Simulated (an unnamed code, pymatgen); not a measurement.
# What does YSiBOs₃ look like in a diffractometer?

```cif
data_sample
_cell_length_a 5.75147
_cell_length_b 5.75147
_cell_length_c 3.17172
_cell_angle_alpha 90.0000
_cell_angle_beta 90.0000
_cell_angle_gamma 120.0000
_space_group_name_H-M_alt 'P-6m2'
_space_group_IT_number 187
loop_
_space_group_symop_operation_xyz
  'x,y,z'
  '-x+y,-x,-z'
  '-y,x-y,z'
  'x,y,-z'
  '-x+y,-x,z'
  '-y,x-y,-z'
  '-y,-x,-z'
  'x,x-y,z'
  '-x+y,y,-z'
  '-y,-x,z'
  'x,x-y,-z'
  '-x+y,y,z'
loop_
_atom_site_label
_atom_site_type_symbol
_atom_site_fract_x
_atom_site_fract_y
_atom_site_fract_z
_atom_site_occupancy
  Os1 Os 0.49112 0.98224 0.500000 1
  Y1 Y 0.000000 0.000000 0.000000 1
  Si1 Si 0.666667 0.333333 0.000000 1
  B1 B 0.333333 0.666667 0.000000 1
```

The structure is made up (other elements in a known structure type) and was relaxed with DFT (PBE) in that symmetry; it need not be stable.

Predict the lines for neutrons of λ = 1.909 Å (absorption by B left out), 0° to 80° (lines of intensity 2 or more), with isotropic B of 0.41 Å² (Os), 0.39 Å² (Y), 0.66 Å² (Si) and 0.7 Å² (B).

```tsv
2θ (°)	d (Å)	I	hkl
22.096	4.9809	22.5	100
35.028	3.1717	9.8	001
38.770	2.8757	4.9	110
41.804	2.6754	36.5	101
45.072	2.4905	100.0	200
53.235	2.1304	93.1	111
58.326	1.9588	86.6	201
60.930	1.8826	6.8	210
70.184	1.6603	3.4	300
72.257	1.6189	33.5	211
74.010	1.5859	29.6	002
78.344	1.5111	4.7	102
```

The strongest lines are 200 at 45.07°, 111 at 53.23° and 201 at 58.33°. Calculated with pymatgen: kinematic powder neutron diffraction, constant wavelength, bound coherent scattering lengths of natural elements, Lorentz factor 1/(sin² θ cos θ), nuclear scattering alone.

Intensity goes as |F|² × multiplicity × Lorentz factor, with F = Σ b exp(−B s²) × Σ exp 2πi(hx + ky + lz) over the elements, s = sin θ/λ (b in fm):

| hkl | s (Å⁻¹) | Os: b·T × phase sum | Y: b·T × phase sum | Si: b·T × phase sum | B: b·T × phase sum | abs F | m | L | I |
| --- | --- | --- | --- | --- | --- | --- | --- | --- | --- |
| 200 | 0.201 | 10.52 × (2.96) | 7.63 × (1.00) | 4.04 × (-0.50+0.87i) | 5.15 × (-0.50-0.87i) | 34.2 | 6 | 7.4 | 100.0 |
| 002 | 0.315 | 10.27 × (3.00) | 7.46 × (1.00) | 3.89 × (1.00) | 4.94 × (1.00) | 47.1 | 2 | 3.5 | 29.6 |
| 101 | 0.187 | 10.55 × (1.00-0.22i) | 7.65 × (1.00) | 4.05 × (-0.50-0.87i) | 5.17 × (-0.50+0.87i) | 13.7 | 12 | 8.4 | 36.5 |

For 200, |F| is 71 % of what all atoms in phase would give; for 101 it is 28 %.

What the underlying runs cost (YSiBOs3), all on 4 threads of Arm Neoverse V1, shared host:

| program | run | level | atoms | k-mesh | cutoff | wall time |
| --- | --- | --- | --- | --- | --- | --- |
| pymatgen | neutron powder pattern | – | – | – | – | 1.5 s |
| unnamed code | cell relaxation | PBE | 6 | 6×6×8 | 420 eV | 30 s |

[Logs are printed without paths, hosts, clocks, repeated set-up lines and the standing remarks that a program may print on its own settings, such as how far it seeks lower states.]

[A formula made up here can match a known compound.]
